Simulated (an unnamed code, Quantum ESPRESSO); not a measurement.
## Si (111), diamond: biaxial strain and the free axis

A thin film takes the in-plane lattice of its substrate and is free along the normal. How do the free axis and the stress follow the misfit? The strained cell has c along the film normal; unstrained it is a = 3.8420 Å, b = 3.8420 Å, c = 9.4110 Å, α = 90.00°, β = 90.00°, γ = 120.00°, with 6 atoms.

Calculated with the unnamed code, PBEsol, PAW files of the set soft_1, cutoff 600 eV, Fermi–Dirac smearing 0.02 eV, k-mesh 8×8×3, no spin polarisation, no spin-orbit coupling.

Relaxed positions at 0 %:

```
atom       x       y       z
  Si  0.0000  0.0000  0.5000
  Si  0.0000  0.0000  0.7500
  Si  0.3333  0.6667  0.8333
  Si  0.3333  0.6667  0.0834
  Si  0.6667  0.3333  0.1666
  Si  0.6667  0.3333  0.4167
```

```csv
ε∥ (%),a (Å),c (Å),ε⊥ (%),"σ (GPa, tension positive)"
−3,3.7268,9.5512,1.491,−7.09
−2,3.7652,9.5011,0.958,−4.63
−1,3.8036,9.4535,0.452,−2.27
0,3.8420,9.4085,−0.026,−0.04
2,3.9188,9.3256,−0.907,4.03
3,3.9573,9.2877,−1.310,5.85
```

**Question.** A film of this kind shows the reflection with d = c/9 at 2θ = 95.497° (Cu Kα1, λ = 1.5406 Å). What are its in-plane strain and stress?

Least squares with y = y0 + y1 ε + y2 ε² (ε in %) gives ε⊥ = −0.027 + (−0.4666) ε + (0.0130) ε² and σ = −0.04 + (2.159) ε + (−0.064) ε² GPa. The linear terms put the ratio of free to applied strain at −0.467 and the biaxial modulus at 216 GPa.

Bragg's law gives c = 9λ/(2 sin θ) = 9.3660 Å, so ε⊥ = −0.478 %. Solving the quadratic for the root near zero gives ε∥ = 0.99 % and σ = 2.04 GPa. The run was made at +1 % and its stress is 2.06 GPa.

The negative ε² term means that the crystal stiffens in compression and softens in tension.

The same fit over all rows at other levels or in other programs gives the strain ratio = −0.453 with PBEsol (Quantum ESPRESSO, PseudoDojo) and −0.463 with PBEsol (Quantum ESPRESSO, GBRV).

Wall times in the study that this comes from, which may hold more runs than are used here (PBEsol, Si), on shared hosts:

| program | run | atoms | k-mesh | cutoff | hardware | runs | wall time |
| --- | --- | --- | --- | --- | --- | --- | --- |
| unnamed code | cell relaxation | 2 | 9×9×9 | 600 eV | 8 threads of Arm Neoverse V1 | 1 | 1.5 s |
| unnamed code | cell relaxation and bands | 6 | 8×8×3 | 600 eV | 8 threads of Arm Neoverse V1 | 7 | 4.5 to 5.7 s each |

[Logs are printed without paths, hosts, clocks, repeated set-up lines and the standing remarks that a program may print on its own settings, such as how far it seeks lower states.]

[This study's Quantum ESPRESSO runs used version 7.5.]
